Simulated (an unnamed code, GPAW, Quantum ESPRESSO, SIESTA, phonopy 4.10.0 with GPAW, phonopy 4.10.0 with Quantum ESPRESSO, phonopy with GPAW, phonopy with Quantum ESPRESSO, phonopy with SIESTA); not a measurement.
# WSeS (P3m1): modes at Γ in several programs

Wanted: relaxed cell and Γ modes of WSeS (P3m1), from more than one program.

Calculated with Quantum ESPRESSO 7.5; DFT LDA, scalar-relativistic, plane waves, JTH PAW pseudopotentials (first level).

## (1) The structure

The cell holds 3 atoms: 1 W, 1 S and 1 Se. Cell: a = 3.300 Å, b = 3.300 Å, c = 20.000 Å, α = 90.0°, β = 90.0°, γ = 120.0°. Vacuum lies along c.

## (2) A probe with smearing

A cheap run with smearing and empty bands tells whether the crystal has a gap, which sets the smearing width and the k meshes later on.

This step: DFT LDA, scalar-relativistic, plane waves, PAW; PAW set soft_1 (unnamed code).

input.yaml reads:

```yaml
crystal:
  lattice:
    - [3.3, 0.0, 0.0]
    - [-1.65, 2.85788, 0.0]
    - [0.0, 0.0, 20.0]
  atoms:
    - { symbol: W, position: [0.333333, 0.666667, 0.5] }
    - { symbol: S, position: [0.666667, 0.333333, 0.58] }
    - { symbol: Se, position: [0.666667, 0.333333, 0.415] }
kpoints:
  mp_grid: { grid: [6, 6, 1] }
hamiltonian:
  xc: lda
  pseudopotentials: { kind: paw, paw: { folder: soft_1 }, xc_functional: pbe }
scf:
  occupations: { method: gaussian, width: 0.1 }
output:
  forces: true
  stress: true
  eigenvalues: true
```

Command:

```sh
> dft run input.yaml --threads 4 --pin off --max-ram 9216MiB --backend cpu --events-out ev --progress --plain --runs-dir out
```

Numbers of over 12 decimals in the logs are rounded to 6 here.

The program printed:

```text
Warning: the atoms were moved onto the symmetric positions of the space group found under crystal.symmetry.tolerance 1.0e-5 (fractional; no operation is sought that the atoms, as they stand in a round, miss by more than twice it, and no atom is moved by as much as it), and the run uses the moved positions. Before a round's move an operation carried an atom to 4.40e-6 Å from where it should land, the largest such dist [...]
Engine: dft, aarch64-unknown-linux-gnu
Pseudopotentials: kind: paw
Pseudopotential: W, paw, valence charge 14, recommended cutoff 420 eV (normal), soft_1/W.paw
Pseudopotential: S, paw, valence charge 6, recommended cutoff 420 eV (normal), soft_1/S.paw
Pseudopotential: Se, paw, valence charge 16, recommended cutoff 420 eV (normal), soft_1/Se.paw
Functional definition: SPW92
  exchange = slater_x
  correlation = pw_c
Crystal: 3 atoms, lattice volume = 188.620 Å³
Basis set: ecut = 420 eV, 3751 PW (Γ)
[...]
E_core_change = 2.653807  (= ΣΔE_core)
  E_smearing   = -0.000000  (= −TS)
  E_closure    = -0.000000  (closes the sum)
  Σ components = -16385.397431   (vs F -16385.397431, Δ=0.00e0)
--- Forces (eV/Å), atoms counted from 1 ---
  atom   1  W      0.00000000    -0.00000000     0.93343924
  atom   2  S     -0.00000000     0.00000000    -1.81507155
  atom   3  Se     0.00000000     0.00000000     0.88123499
  max |Σ_I F_I| component: 3.97e-4 eV/Å
--- Stress (GPa, compression-positive) ---
       -3.960057       0.000000       0.000000
        0.000000      -3.960057       0.000000
        0.000000       0.000000      -3.742135
  P = ⅓ Tr σ = -3.8874 GPa (-38.874 kbar)
--- Band table (eV; the first three rows and the last of 7) ---
  k-point 0: bands = [... 14 lower, -2.5802, -1.8094, -1.8094, -0.6438, 2.1201, 2.1201, 2.4994, 2.4994]
  k-point 1: bands = [... 14 lower, -2.7165, -2.2593, -1.8441, -0.9080, 1.5826, 1.9715, 1.9988, 2.8492]
  k-point 2: bands = [... 14 lower, -3.2253, -2.3765, -1.8333, -1.6002, 1.6930, 1.7442, 2.6981, 3.5401]
  k-point 6: bands = [... 14 lower, -4.1504, -3.6192, -2.7683, -0.5019, 1.0752, 2.4189, 2.9807, 4.2662]
[key lines of the parts left out:]
SCF converged after 11 iterations
Free energy (F): -16385.397431 eV
Fermi energy:    0.286617 eV
```

Run time: 1.2 s. Hardware: 4 threads of Arm Neoverse V1, shared host; peak memory 0.41 GiB; 3.8 s of CPU time.

Numbers from this step:

```yaml
gap_on_the_k_mesh: 1.577 eV
area_per_atom: 3.144 Å²
```

A gap of 1.6 eV opens on this mesh, so the crystal is taken as an insulator.

## (3) The level's own cell, Quantum ESPRESSO LDA

A level has its own equilibrium cell, which is sought here; levels that aren't relaxed below take the first one's cell. Plane waves with JTH PAW potentials: the basis doesn't move with the atoms and converges with the cutoff.

This step: DFT LDA, scalar-relativistic, plane waves, JTH PAW pseudopotentials (Quantum ESPRESSO 7.5).

relax.py reads:

```python
import os
import numpy as np
from ase.io import read, write
from ase.calculators.espresso import Espresso, EspressoProfile
from ase.constraints import FixSymmetry
from ase.optimize import BFGS
from ase.filters import FrechetCellFilter

def calculator(label):
    return Espresso(profile=EspressoProfile(command='mpirun -n 4 pw.x -nk 4', pseudo_dir=os.path.abspath('pseudo')), directory=label,
                    pseudopotentials={'W': 'W.upf', 'S': 'S.upf', 'Se': 'Se.upf'}, kpts=(9, 9, 1),
                    input_data=dict(ecutwfc=54.0, ecutrho=270.0, occupations='smearing', smearing='gaussian', degauss=0.002, conv_thr=1e-10,
                                    mixing_beta=0.7, electron_maxstep=200, tprnfor=True, tstress=True, disk_io='none'))

atoms = read('POSCAR')
atoms.set_constraint(FixSymmetry(atoms, symprec=1e-3))
atoms.calc = calculator('relax')
opt = BFGS(FrechetCellFilter(atoms, mask=[1, 1, 0, 0, 0, 1]), trajectory='relax.traj')
if not opt.run(fmax=0.002, steps=80):
    raise RuntimeError('relaxation not converged')
print('cell', atoms.cell.cellpar().round(4), 'volume per atom', round(atoms.get_volume() / len(atoms), 4))
```

POSCAR reads:

```
W  S  Se
 1.0000000000000000
     3.2999999999999998    0.0000000000000000    0.0000000000000000
    -1.6499999999999999    2.8578800000000002    0.0000000000000000
     0.0000000000000000    0.0000000000000000   20.0000000000000000
 W   S   Se 
   1   1   1
Direct
  0.3333330000000000  0.6666670000000000  0.5000000000000000
  0.6666669999999999  0.3333330000000000  0.5800000000000000
  0.6666669999999999  0.3333330000000000  0.4150000000000000
```

Command:

```sh
> python relax.py
```

The program printed:

```text
[banners, grids, parts of the stress and lines that vanish by symmetry left out]
[clock times left out]
Step          Energy          fmax
BFGS:    0   -13447.277212        1.822232
BFGS:    1   -13447.395956        1.190173
BFGS:    2   -13447.500395        0.651227
BFGS:    3   -13447.508370        0.254539
[...]
BFGS:    8   -13447.518097        0.005918
BFGS:    9   -13447.518107        0.000323
cell [  3.1864   3.1864  20.      90.      90.     120.    ] volume per atom 58.6208
```

Step by step:

| step | energy less that of the first step (eV) | largest force (eV/Å) | volume (Å³) |
| --- | --- | --- | --- |
| 1 | 0.0000 | 1.8222 | 188.62 |
| 2 | -0.1187 | 1.1455 | 185.86 |
| 3 | -0.2232 | 0.6512 | 178.80 |
| 4 | -0.2312 | 0.2545 | 179.12 |
| 5 | -0.2350 | 0.1742 | 178.42 |
| 6 | -0.2383 | 0.2202 | 177.18 |
| 7 | -0.2402 | 0.1766 | 176.18 |
| 8 | -0.2408 | 0.0537 | 175.78 |
| 9 | -0.2409 | 0.0059 | 175.83 |
| 10 | -0.2409 | 0.0002 | 175.86 |

| cell as run | before | after | change |
| --- | --- | --- | --- |
| a (Å) | 3.300 | 3.186 | -3.4 % |
| b (Å) | 3.300 | 3.186 | -3.4 % |

The atoms that moved most (Å, along periodic axes as changes of fractional coordinates times the final cell, across vacuum about the mean position):

| atom | dx | dy | dz | length |
| --- | --- | --- | --- | --- |
| S2 | 0.000 | 0.000 | -0.049 | 0.049 |
| Se3 | 0.000 | 0.000 | 0.025 | 0.025 |
| W1 | 0.000 | 0.000 | 0.025 | 0.025 |

Final coordinates:

```xyz
3
Lattice="3.1864 0.0000 0.0000 -1.5932 2.7595 0.0000 0.0000 0.0000 20.0000" Properties=species:S:1:pos:R:3
W     0.0000    1.8397   10.0246
S     1.5932    0.9198   11.5506
Se    1.5932    0.9198    8.3248
```

Worked out from the results:

```
area per atom : 2.931 Å²
```

The cutoff is raised for this step, since the stress converges more slowly than the forces and a low one would shrink the cell.

## (4) Forces on displaced atoms, Quantum ESPRESSO LDA (own cell)

At the zone centre all cells move alike, so single atoms of the unit cell are moved, by 0.03 Å along the few directions that symmetry leaves unlike.

forces.py reads:

```python
import os
import numpy as np
from ase.io import read, write
from ase.calculators.espresso import Espresso, EspressoProfile
from glob import glob

def calculator(label):
    return Espresso(profile=EspressoProfile(command='mpirun -n 4 pw.x -nk 4', pseudo_dir=os.path.abspath('pseudo')), directory=label,
                    pseudopotentials={'W': 'W.upf', 'S': 'S.upf', 'Se': 'Se.upf'}, kpts=(9, 9, 1),
                    input_data=dict(ecutwfc=40.0, ecutrho=200.0, occupations='smearing', smearing='gaussian', degauss=0.002, conv_thr=1e-10,
                                    mixing_beta=0.7, electron_maxstep=200, tprnfor=True, tstress=False, disk_io='none'))

forces = []
for name in sorted(glob('POSCAR-*')):
    atoms = read(name, format='vasp')
    atoms.calc = calculator(name.replace('POSCAR', 'disp'))
    forces.append(atoms.get_forces())
    print(name, 'energy', round(atoms.get_potential_energy(), 6), 'eV  largest force', round(float(abs(forces[-1]).max()), 5), 'eV/A', flush=True)
np.save('forces.npy', np.array(forces))
```

POSCAR reads:

```
W  S  Se
 1.0000000000000000
     3.1864422041045137    0.0000000000000000    0.0000000000000000
    -1.5932211020522571    2.7595398964453888    0.0000000000000000
     0.0000000000000000    0.0000000000000000   20.0000000000000000
 W   S   Se 
   1   1   1
Direct
  0.3333333333333334  0.6666666666666666  0.5012277000000002
  0.6666666666666666  0.3333333333333334  0.5775307000000000
  0.6666666666666666  0.3333333333333334  0.4162416000000000
```

displace.py reads:

```python
import phonopy
from phonopy.interface.calculator import read_crystal_structure, write_supercells_with_displacements

cell, info = read_crystal_structure('POSCAR', interface_mode='vasp')
ph = phonopy.Phonopy(cell, supercell_matrix=[1, 1, 1], primitive_matrix='P')
ph.generate_displacements(distance=0.03, is_diagonal=False)
write_supercells_with_displacements('vasp', ph.supercell, ph.supercells_with_displacements)
ph.save('phonopy_disp.yaml')
print(len(ph.supercells_with_displacements), 'displaced supercells of', len(ph.supercell), 'atoms')
```

Command:

```sh
> python displace.py
> python forces.py
```

The program printed:

```text
[banners, grids, parts of the stress and lines that vanish by symmetry left out]
POSCAR-001 energy -13447.485683 eV  largest force 0.63159 eV/A
POSCAR-002 energy -13447.48063 eV  largest force 0.95846 eV/A
[...]
POSCAR-008 energy -13447.487191 eV  largest force 0.53772 eV/A
POSCAR-009 energy -13447.487577 eV  largest force 0.49875 eV/A
```

The largest force components lie between 0.30 and 0.96 eV/Å. The forces are taken at 40 Ry, well under the cutoff of the relaxation, so they carry a larger basis error.

## (5) Force constants by phonopy, Quantum ESPRESSO LDA (own cell)

Forces over shifts give the constants, symmetry fills in the rest, and the drift of the forces is removed so that the acoustic modes vanish at Γ.

phonons.py reads:

```python
import numpy as np
import phonopy

ph = phonopy.load('phonopy_disp.yaml', produce_fc=False, is_nac=False)
f = np.load('forces.npy')
ph.forces = f - f.mean(axis=1, keepdims=True)
ph.produce_force_constants()
ph.symmetrize_force_constants()
ph.run_qpoints([[0, 0, 0]])
print('THz', np.round(ph.qpoints.frequencies[0], 3))
ph.set_irreps([0, 0, 0], degeneracy_tolerance=0.05)
ph.show_irreps()
```

Command:

```sh
> python phonons.py
```

The program printed:

```text
THz [-0.     0.     0.     6.163  6.163  8.53  10.086 10.086 12.721]

-------------------------------
  Irreducible representations
-------------------------------
q-point: [0. 0. 0.]
Point group: 3m
Point group at q-point: 3m

Original rotation matrices:

     1         2         3         4         5         6
 --------  --------  --------  --------  --------  --------
  1  0  0   0 -1  0  -1  1  0   0 -1  0  -1  1  0   1  0  0
  0  1  0   1 -1  0  -1  0  0  -1  0  0   0  1  0   1 -1  0
  0  0  1   0  0  1   0  0  1   0  0  1   0  0  1   0  0  1

Transformation matrix:

 1.000  0.000  0.000
 0.000  1.000  0.000
 0.000  0.000  1.000

Rotation matrices after transformation matrix:

     E        C3        C3        sgv       sgv       sgv
 --------  --------  --------  --------  --------  --------
  1  0  0   0 -1  0  -1  1  0   0 -1  0  -1  1  0   1  0  0
  0  1  0   1 -1  0  -1  0  0  -1  0  0   0  1  0   1 -1  0
  0  0  1   0  0  1   0  0  1   0  0  1   0  0  1   0  0  1

Character table:

  1 (  -0.000): Not found. Try adjusting tolerance value in IRREPS.
    ( 3,   0.0) ( 0,   0.0) ( 0,   0.0) ( 1,   0.0) ( 1,   0.0) ( 1,   0.0)

  4 (   6.163): E
    ( 2,   0.0) ( 1, 180.0) ( 1, 180.0) ( 0,   0.0) ( 0,   0.0) ( 0,   0.0)

  6 (   8.530): A1
    ( 1,   0.0) ( 1,   0.0) ( 1,   0.0) ( 1,   0.0) ( 1,   0.0) ( 1,   0.0)

  7 (  10.086): E
    ( 2,   0.0) ( 1, 180.0) ( 1, 180.0) ( 0,   0.0) ( 0,   0.0) ( 0,   0.0)

  9 (  12.721): A1
    ( 1,   0.0) ( 1,   0.0) ( 1,   0.0) ( 1,   0.0) ( 1,   0.0) ( 1,   0.0)
```

Worked out from the results:

| Item | Value |
| --- | --- |
| highest optical zone-centre mode (no LO-TO term) | 424.3 cm⁻¹ |
| lowest optical zone-centre mode | 205.6 cm⁻¹ |

No LO-TO term; unit eigenvectors of the mass-weighted matrix. The modes at Γ (shares of kinetic energy by element, %):

| mode | frequency (cm⁻¹) | W % | S % | Se % |
| --- | --- | --- | --- | --- |
| 1 | 0.0 | 62 | 11 | 27 |
| 2 | 0.0 | 62 | 11 | 27 |
| 3 | 0.0 | 62 | 11 | 27 |
| 4 | 205.6 | 16 | 13 | 71 |
| 5 | 205.6 | 16 | 13 | 71 |
| 6 | 284.5 | 21 | 6 | 73 |
| 7 | 336.4 | 21 | 76 | 2 |
| 8 | 336.4 | 21 | 76 | 2 |
| 9 | 424.3 | 17 | 83 | 0 |

Displacements in mode 5 (205.6 cm⁻¹), the largest set to 1:
```
W1   0.00 -0.31  0.00
S2   0.00 -0.67  0.00
Se3  0.00  1.00  0.00
```

Displacements in mode 7 (336.4 cm⁻¹), the largest set to 1:
```
W1   0.00 -0.22  0.00
S2   0.00  1.00  0.00
Se3  0.00  0.11  0.00
```

The lowest optical mode at Γ lies at 206 cm⁻¹.

## (6) Atoms to rest in the given cell, GPAW LDA

The cell is kept, and the atoms are brought to rest at this level, so that the force constants belong to its own geometry. Plane waves don't move with the atoms and converge with the cutoff; the PAW setups add fixed atomic parts.

This step: DFT LDA, scalar-relativistic, plane waves, GPAW PAW setups (GPAW 26.7.0).

relax.py reads:

```python
import os
import numpy as np
from ase.io import read, write
from gpaw import GPAW, PW, FermiDirac
from ase.constraints import FixSymmetry
from ase.optimize import BFGS

def calculator(label):
    return GPAW(mode=PW(500), xc='LDA', kpts={'size': (9, 9, 1), 'gamma': True}, occupations=FermiDirac(0.01),
                convergence={'forces': 1e-4, 'density': 1e-7}, maxiter=200, txt=label + '.txt')

atoms = read('POSCAR')
atoms.set_constraint(FixSymmetry(atoms, symprec=1e-3))
atoms.calc = calculator('relax')
opt = BFGS(atoms, trajectory='relax.traj')
if not opt.run(fmax=0.002, steps=80):
    raise RuntimeError('relaxation not converged')
print('cell', atoms.cell.cellpar().round(4), 'volume per atom', round(atoms.get_volume() / len(atoms), 4))
```

POSCAR is that of step 4.

Command:

```sh
> mpirun -n 4 gpaw python relax.py
```

The program printed:

```text
[clock times left out]
Step          Energy          fmax
BFGS:    0      -23.817191        0.058162
BFGS:    1      -23.817264        0.040869
BFGS:    2      -23.817343        0.003016
BFGS:    3      -23.817343        0.000975
cell [  3.1864   3.1864  20.      90.      90.     120.    ] volume per atom 58.6208
cell [  3.1864   3.1864  20.      90.      90.     120.    ] volume per atom 58.6208
cell [  3.1864   3.1864  20.      90.      90.     120.    ] volume per atom 58.6208
cell [  3.1864   3.1864  20.      90.      90.     120.    ] volume per atom 58.6208
```

No atom moved by 0.005 Å in the relaxation.

The free energy falls by 0.1 meV an atom, and the optimiser's largest gradient ends at 9.7e-4 eV/Å.

## (7) Displaced cells, GPAW LDA

forces.py reads:

```python
import os
import numpy as np
from ase.io import read, write
from gpaw import GPAW, PW, FermiDirac
from glob import glob
from ase.parallel import parprint, world

def calculator(label):
    return GPAW(mode=PW(500), xc='LDA', kpts={'size': (9, 9, 1), 'gamma': True}, occupations=FermiDirac(0.01),
                convergence={'forces': 1e-4, 'density': 1e-7}, maxiter=200, txt=label + '.txt')

forces = []
for name in sorted(glob('POSCAR-*')):
    atoms = read(name, format='vasp')
    atoms.calc = calculator(name.replace('POSCAR', 'disp'))
    forces.append(atoms.get_forces())
    parprint(name, 'energy', round(atoms.get_potential_energy(), 6), 'eV  largest force', round(float(abs(forces[-1]).max()), 5), 'eV/A', flush=True)
if world.rank == 0:
    np.save('forces.npy', np.array(forces))
```

POSCAR reads:

```
W  S  Se
 1.0000000000000000
     3.1864422041045137    0.0000000000000000    0.0000000000000000
    -1.5932211020522571    2.7595398964453888    0.0000000000000000
     0.0000000000000000    0.0000000000000000   20.0000000000000000
 W   S   Se 
   1   1   1
Direct
  0.3333333333333333  0.6666666666666666  0.5012156000000000
  0.6666666666666666  0.3333333333333333  0.5773971000000000
  0.6666666666666666  0.3333333333333333  0.4163872000000001
```

displace.py is that of step 4.

Command:

```sh
> python displace.py
> mpirun -n 4 gpaw python forces.py
```

The program printed:

```text
POSCAR-001 energy -23.807912 eV  largest force 0.62858 eV/A
POSCAR-002 energy -23.803126 eV  largest force 0.94633 eV/A
POSCAR-003 energy -23.802935 eV  largest force 0.96154 eV/A
[...]
POSCAR-008 energy -23.809358 eV  largest force 0.53858 eV/A
POSCAR-009 energy -23.809778 eV  largest force 0.49837 eV/A
```

The largest force components lie between 0.29 and 0.96 eV/Å.

## (8) From forces to phonons, GPAW LDA

phonons.py is that of step 5.

Command:

```sh
> python phonons.py
```

The program printed:

```text
THz [-0.     0.     0.     6.145  6.145  8.532 10.053 10.053 12.695]

-------------------------------
  Irreducible representations
-------------------------------
q-point: [0. 0. 0.]
Point group: 3m
Point group at q-point: 3m

Original rotation matrices:

     1         2         3         4         5         6
 --------  --------  --------  --------  --------  --------
  1  0  0   0 -1  0  -1  1  0   0 -1  0  -1  1  0   1  0  0
  0  1  0   1 -1  0  -1  0  0  -1  0  0   0  1  0   1 -1  0
  0  0  1   0  0  1   0  0  1   0  0  1   0  0  1   0  0  1

Transformation matrix:

 1.000  0.000  0.000
 0.000  1.000  0.000
 0.000  0.000  1.000

Rotation matrices after transformation matrix:

     E        C3        C3        sgv       sgv       sgv
 --------  --------  --------  --------  --------  --------
  1  0  0   0 -1  0  -1  1  0   0 -1  0  -1  1  0   1  0  0
  0  1  0   1 -1  0  -1  0  0  -1  0  0   0  1  0   1 -1  0
  0  0  1   0  0  1   0  0  1   0  0  1   0  0  1   0  0  1

Character table:

  1 (  -0.000): Not found. Try adjusting tolerance value in IRREPS.
    ( 3,   0.0) ( 0,   0.0) ( 0,   0.0) ( 1,   0.0) ( 1,   0.0) ( 1,   0.0)

  4 (   6.145): E
    ( 2,   0.0) ( 1, 180.0) ( 1, 180.0) ( 0,   0.0) ( 0,   0.0) ( 0,   0.0)

  6 (   8.532): A1
    ( 1,   0.0) ( 1,   0.0) ( 1,   0.0) ( 1,   0.0) ( 1,   0.0) ( 1,   0.0)

  7 (  10.053): E
    ( 2,   0.0) ( 1, 180.0) ( 1, 180.0) ( 0,   0.0) ( 0,   0.0) ( 0,   0.0)

  9 (  12.695): A1
    ( 1,   0.0) ( 1,   0.0) ( 1,   0.0) ( 1,   0.0) ( 1,   0.0) ( 1,   0.0)
```

Numbers from this step:

| Item | Value |
| --- | --- |
| highest optical zone-centre mode (no LO-TO term) | 423.5 cm⁻¹ |
| lowest optical zone-centre mode | 205.0 cm⁻¹ |

No LO-TO term; unit eigenvectors of the mass-weighted matrix. Modes at Γ, with each element's share of the kinetic energy:

| mode | frequency (cm⁻¹) | W % | S % | Se % |
| --- | --- | --- | --- | --- |
| 1 | 0.0 | 62 | 11 | 27 |
| 2 | 0.0 | 62 | 11 | 27 |
| 3 | 0.0 | 62 | 11 | 27 |
| 4 | 205.0 | 16 | 13 | 71 |
| 5 | 205.0 | 16 | 13 | 71 |
| 6 | 284.6 | 21 | 6 | 73 |
| 7 | 335.3 | 22 | 76 | 2 |
| 8 | 335.3 | 22 | 76 | 2 |
| 9 | 423.5 | 17 | 83 | 0 |

The highest optical mode goes from 424.3 cm⁻¹ in the first level to 423.5 cm⁻¹ in the same cell.

## (9) The two compared: Quantum ESPRESSO LDA JTH PAW 40 (own cell) and GPAW LDA 500

Modes are matched by rank at each shared wavevector, so modes of unlike symmetry can be paired where their order differs.

Worked out from the results:

* root-mean-square difference: 0.82 cm⁻¹
* largest difference: 1.13 cm⁻¹

Mode numbers are those of the first run; the acoustic modes at Γ are left out. Frequencies side by side, by row:

| q (reciprocal lattice) | mode | Quantum ESPRESSO LDA JTH PAW 40 (own cell) (cm⁻¹) | GPAW LDA 500 (cm⁻¹) |
| --- | --- | --- | --- |
| 0 0 0 | 4 | 205.6 | 205 |
| 0 0 0 | 5 | 205.6 | 205 |
| 0 0 0 | 6 | 284.5 | 284.6 |
| 0 0 0 | 7 | 336.4 | 335.3 |
| 0 0 0 | 8 | 336.4 | 335.3 |
| 0 0 0 | 9 | 424.3 | 423.5 |

The largest difference on the solved modes is 1.13 cm⁻¹, 0.27 % of the first level's highest frequency.

[end of part 1 of 2]

[Host names and launcher messages were left out of these logs when they were recorded.]

[Logs are printed without paths, hosts, clocks, repeated set-up lines and the standing remarks that a program may print on its own settings, such as how far it seeks lower states.]

[Hosts, paths, dates, database ids (printed as entryN), source tags and the programs' standing remarks are cut or masked in the printed files.]
